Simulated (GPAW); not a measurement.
# Work function of Cr2CCl2 MXene monolayer at several levels, part 2 of 2

How far do functional and basis move the work function of Cr2CCl2 MXene monolayer?

GPAW 26.7.0; GPAW, PAW setups; layer in a repeated cell with vacuum, relaxation of atoms and in-plane cell (the session's first sound run).

So far, upper work function (eV): step 3 (the slab's potential, PBE, GPAW) 5.21; step 4 (RPBE) 5.13; step 5 (LDA) 5.42; step 6 (revPBE) 5.12.

### Step 7. Self-consistent run: xc = "vdW-DF2"

The same geometry under vdW-DF2, to see how far the functional moves the levels against the vacuum (the van der Waals functionals take revPBE setups).

The input, run.py:

```python
import json
import numpy as np
from ase import Atoms
from gpaw import GPAW, PW

slab = Atoms(
    ['Cl', 'Cr', 'C', 'Cr', 'Cl'],
    positions=[
        [-0.00000, 1.83484, 8.00000],
        [1.58902, 0.91743, 9.65187],
        [-0.00000, -0.00000, 10.58319],
        [-0.00000, 1.83484, 11.51451],
        [1.58902, 0.91743, 13.16637]],
    cell=[[3.17805, -0.0, 0.0], [-1.58902, 2.75227, 0.0], [0.0, 0.0, 21.1664]],
    pbc=[True, True, False],
    magmoms=[0.0, 2.0, 0.0, 2.0, 0.0])

slab.calc = GPAW(mode=PW(500), xc='vdW-DF2', kpts={'size': (12, 12, 1), 'gamma': True},
                 occupations={'name': 'fermi-dirac', 'width': 0.05}, nbands='160%',
                 convergence={'density': 1e-05}, maxiter=200,
                 poissonsolver={'dipolelayer': 'xy'},
                 symmetry={'tolerance': 1e-3}, txt='slab.txt')
result = {}
energy = slab.get_potential_energy()
fermi = slab.calc.get_fermi_level()
v = slab.calc.get_electrostatic_potential().mean((0, 1)) - fermi
n = slab.calc.get_pseudo_density().mean((0, 1))
L = slab.cell[2, 2]
z = np.arange(len(v)) * L / len(v)
low, high = slab.positions[:, 2].min(), slab.positions[:, 2].max()
below, above = np.interp([low - 5.8, high + 5.8], z, v)
slopes = [np.interp(x, z, np.gradient(v, z)) for x in (low - 5.8, high + 5.8)]
eps = np.array([[slab.calc.get_eigenvalues(k, s) for k in range(len(slab.calc.get_ibz_k_points()))]
                for s in range(slab.calc.get_number_of_spins())]) - fermi
top, bottom = eps[eps < 0].max(), eps[eps > 0].min()
dipole = slab.get_dipole_moment()[2]
print(f'energy {energy:.4f} eV, Fermi level {fermi:.4f} eV, dipole {dipole:.5f} e A')
print(f'potential 5.8 A off the faces, from the Fermi level: lower {below:.4f} eV, upper {above:.4f} eV')
print(f'slope of the potential there: lower {slopes[0]:.5f}, upper {slopes[1]:.5f} eV/A')
print(f'nearest levels on the mesh: {top:.4f} and {bottom:.4f} eV')
print('magnetic moment', round(slab.get_magnetic_moment(), 3))
result.update(energy=energy, fermi=fermi, dipole=dipole, below=below, above=above, slopes=slopes, edges=[top, bottom],
              z=z.tolist(), v=v.tolist(), n=n.tolist(), positions=slab.positions.tolist(),
              forces=slab.get_forces(apply_constraint=False).tolist(), moments=slab.get_magnetic_moments().tolist())
json.dump(result, open('result.json', 'w'))
```

Command:

```bash
$ OMP_NUM_THREADS=1 OPENBLAS_NUM_THREADS=1 python run.py
```

Wall time 2.6 min (1 thread of Arm Neoverse V2, shared host); peak memory 0.52 GiB.

Numbers from this step:

```yaml
dipole_along_the_normal: -4.19e-5 e·Å
levels_nearest_the_fermi_level_on_the_mesh: -0.02278, 0.009037 eV from the Fermi level
upper_work_function: 5.619 eV
lower_work_function: 5.611 eV
site_moments: 0.002688, 1.478, -0.07987, 1.478, 0.002688 μB
sum_of_the_site_moments: 2.881 μB
```

The electrostatic potential energy of an electron (without an applied field's), less the Fermi level, planar mean oscillates, so the rows of the table below give means over windows of 1.42 Å about each position, cut where the curve ends. Its maxima inside the range that stand out by 2 % of the span (Å: eV): 8.8: -3.07, 10.2: -10.2, 11.0: -10.2, 12.4: -3.07. Its minima: 8.0: -18.7, 9.6: -14.7, 10.6: -13.3, 11.5: -14.7, 13.1: -18.7.

Table of electrostatic potential energy of an electron (without an applied field's), less the Fermi level, planar mean by z; means over each step:

z (Å), electrostatic potential energy of an electron (without an applied field's), less the Fermi level, planar mean (eV) and a bar from the least value:
```
     0.71        5.6 ##############################
     2.13        5.6 ##############################
     3.55        5.6 ##############################
     4.97        5.6 ##############################
     6.39        5.1 #############################
     7.81       -8.8 #####
     9.23       -8.7 #####
    10.65      -11.6 
    12.07       -8.2 ######
    13.49       -7.8 #######
    14.91        5.3 #############################
    16.33        5.6 ##############################
    17.75        5.6 ##############################
    19.17        5.6 ##############################
    20.59        5.6 ##############################
```

The upper face's work function is 5.619 eV, against 5.208 eV in the first plane-wave PBE run at this geometry.

### Step 8. OptPBE vdW: xc = "optPBE-vdW"

The same geometry under optPBE-vdW, to see how far the functional moves the levels against the vacuum (the van der Waals functionals take revPBE setups).

Changes to run.py since step 7:

```diff
@@ -17,3 +17,3 @@
 
-slab.calc = GPAW(mode=PW(500), xc='vdW-DF2', kpts={'size': (12, 12, 1), 'gamma': True},
+slab.calc = GPAW(mode=PW(500), xc='optPBE-vdW', kpts={'size': (12, 12, 1), 'gamma': True},
                  occupations={'name': 'fermi-dirac', 'width': 0.05}, nbands='160%',
```

Wall time 2.5 min (1 thread); peak memory 0.52 GiB.

This step gave:

| Quantity | Value |
| --- | --- |
| dipole along the normal | -4.32e-5 e·Å |
| levels nearest the Fermi level on the mesh | -0.007837, 0.04107 eV from the Fermi level |
| upper work function | 5.459 eV |
| lower work function | 5.452 eV |
| site moments | 0.001624, 1.589, -0.09040, 1.589, 0.001624 μB |
| sum of the site moments | 3.091 μB |

The upper face's work function is 5.459 eV, against 5.208 eV in the first plane-wave PBE run at this geometry.

### Step 9. Real-space grid: mode = "fd"

A real-space grid is a second complete basis, so it checks the plane-wave result.

Changes to run.py since step 8:

```diff
@@ -3,3 +3,3 @@
 from ase import Atoms
-from gpaw import GPAW, PW
+from gpaw import GPAW
 
@@ -17,3 +17,3 @@
 
-slab.calc = GPAW(mode=PW(500), xc='optPBE-vdW', kpts={'size': (12, 12, 1), 'gamma': True},
+slab.calc = GPAW(mode='fd', h=0.18, xc='PBE', kpts={'size': (12, 12, 1), 'gamma': True},
                  occupations={'name': 'fermi-dirac', 'width': 0.05}, nbands='160%',
```

The job ended after 8.2 min (1 thread; peak memory 0.8 GiB).

Numbers from this step:

```
dipole along the normal                    : -3.03e-4 e·Å
levels nearest the Fermi level on the mesh : -0.02520, 0.01607 eV from the Fermi level
upper work function                        : 5.211 eV
lower work function                        : 5.203 eV
site moments                               : 0.002958, 1.626, -0.09451, 1.626, 0.002958 μB
sum of the site moments                    : 3.164 μB
```

The electrostatic potential energy of an electron (without an applied field's), less the Fermi level, planar mean oscillates, so the rows of the table below give means over windows of 1.46 Å about each position, cut where the curve ends. Its maxima inside the range that stand out by 2 % of the span (Å: eV): 8.8: -2.99, 10.2: -10.2, 10.9: -10.2, 12.4: -2.99. Its minima: 8.0: -18.9, 9.7: -14.7, 10.6: -13.3, 11.5: -14.7, 13.1: -18.8.

Electrostatic potential energy of an electron (without an applied field's), less the Fermi level, planar mean against z; means over each step:

z (Å), electrostatic potential energy of an electron (without an applied field's), less the Fermi level, planar mean (eV) and a bar from the least value:
```
     0.73        5.2 ##############################
     2.19        5.2 ##############################
     3.65        5.2 ##############################
     5.11        5.2 ##############################
     6.57        4.3 ############################
     8.03       -9.6 #####
     9.49       -9.8 ####
    10.95      -12.3 
    12.41       -8.3 #######
    13.87       -3.0 ################
    15.33        5.1 ##############################
    16.79        5.2 ##############################
    18.25        5.2 ##############################
    19.71        5.2 ##############################
```

The upper face's work function is 5.211 eV, against 5.208 eV in the first plane-wave PBE run at this geometry.

### Step 10. Atomic orbitals: mode = "lcao"

Atom-centred orbitals end a few angstrom from the surface, which tests how much the density's tail matters.

Changes to run.py since step 9:

```diff
@@ -17,4 +17,4 @@
 
-slab.calc = GPAW(mode='fd', h=0.18, xc='PBE', kpts={'size': (12, 12, 1), 'gamma': True},
-                 occupations={'name': 'fermi-dirac', 'width': 0.05}, nbands='160%',
+slab.calc = GPAW(mode='lcao', basis='dzp', h=0.18, xc='PBE', kpts={'size': (12, 12, 1), 'gamma': True},
+                 occupations={'name': 'fermi-dirac', 'width': 0.05}, nbands='120%',
                  convergence={'density': 1e-05}, maxiter=200,
```

The job ended after 3 min (1 thread; peak memory 0.29 GiB).

Numbers from this step:

- dipole along the normal: -3.05e-4 e·Å
- levels nearest the Fermi level on the mesh: -0.005792, 0.01372 eV from the Fermi level
- upper work function: 5.006 eV
- lower work function: 4.998 eV
- site moments: 1.31e-4, 1.603, -0.09997, 1.603, 1.31e-4 μB
- sum of the site moments: 3.105 μB

The upper face's work function is 5.006 eV, against 5.208 eV in the first plane-wave PBE run at this geometry.

### Step 11. The ladder

Times are for 1 thread of Arm Neoverse V2, shared host. Results by setting:

```
no.         run  upper work function (eV)  lower work function (eV)     time  memory (GiB)
  1          pw                     5.208                     5.200  2.2 min          0.33
  2        RPBE                     5.127                     5.120  2.2 min          0.32
  3         LDA                     5.417                     5.409  2.4 min          0.31
  4      revPBE                     5.119                     5.111  2.2 min          0.32
  5     vdW DF2                     5.619                     5.611  2.6 min          0.52
  6  optPBE vdW                     5.459                     5.452  2.5 min          0.52
  7          fd                     5.211                     5.203  8.2 min           0.8
  8        lcao                     5.006                     4.998    3 min          0.29
```

### Step 12. Side by side

Results and costs are gathered.

This step: comparison of work functions, dipole and cost (GPAW 26.7.0).

Ladder, by row:

```
      step  code  work function, upper (eV)  work function, lower (eV)  dipole (e Å)  wall time (s)  peak memory (GiB)  threads
        pw  GPAW                      5.208                        5.2      -4.40e-5          134.1               0.33        1
      RPBE  GPAW                      5.127                       5.12      -4.46e-5          134.8               0.32        1
       LDA  GPAW                      5.417                      5.409      -4.07e-5          143.1               0.31        1
    revPBE  GPAW                      5.119                      5.111      -4.44e-5          132.9               0.32        1
   vdW-DF2  GPAW                      5.619                      5.611      -4.19e-5            158               0.52        1
optPBE-vdW  GPAW                      5.459                      5.452      -4.32e-5          151.4               0.52        1
        fd  GPAW                      5.211                      5.203      -3.03e-4          494.2                0.8        1
      lcao  GPAW                      5.006                      4.998      -3.05e-4            178               0.29        1
```

### Step 13. A changed run

One more run, with changed settings.

This step: GPAW, PAW setups; slab in vacuum (GPAW 26.7.0).

Changes to run.py since step 10:

```diff
@@ -3,3 +3,3 @@
 from ase import Atoms
-from gpaw import GPAW
+from gpaw import GPAW, PW
 
@@ -14,8 +14,8 @@
     cell=[[3.17805, -0.0, 0.0], [-1.58902, 2.75227, 0.0], [0.0, 0.0, 21.1664]],
-    pbc=[True, True, False],
+    pbc=[True, True, True],
     magmoms=[0.0, 2.0, 0.0, 2.0, 0.0])
 
-slab.calc = GPAW(mode='lcao', basis='dzp', h=0.18, xc='PBE', kpts={'size': (12, 12, 1), 'gamma': True},
-                 occupations={'name': 'fermi-dirac', 'width': 0.05}, nbands='120%',
-                 convergence={'density': 1e-05}, maxiter=200,
+slab.calc = GPAW(mode=PW(500), xc='PBE', kpts={'size': (12, 12, 1), 'gamma': True},
+                 occupations={'name': 'fermi-dirac', 'width': 0.05}, nbands='160%',
+                 convergence={'density': 1e-05}, maxiter=100,
                  poissonsolver={'dipolelayer': 'xy'},
```

It took 0.84 s on 1 thread; peak memory 0.16 GiB.

The input was rejected at the start.

The fault put into the input: a dipole layer in a cell that repeats along the normal (pbc_z = true).

### Step 14. Results

| Item | Value |
| --- | --- |
| work function, upper and lower face | 5.208 and 5.200 eV |
| dipole along the normal | -4.4e-5 e Å, near the numerical noise |

In words: With plane waves and PBE the work function is 5.21 eV on the upper face and 5.20 eV on the lower. Over the sound runs of the table the upper face's work function spans 5.006 (lcao) to 5.619 eV (vdW-DF2). Atomic orbitals miss the plane-wave value by -0.20 eV, since they describe the tail of the density in the vacuum poorly. The starting lattice was a guess from atomic radii; the relaxation moved it by 12 %. One magnetic start was tried; another order may lie lower. The layer's cell and atoms come from the relaxation; spin-orbit coupling and temperature are left out.

[Logs are printed without paths, hosts, clocks, repeated set-up lines and the standing remarks that a program may print on its own settings, such as how far it seeks lower states.]

[Hosts, paths, dates, database ids (printed as entryN), source tags and the programs' standing remarks are cut or masked in the printed files.]
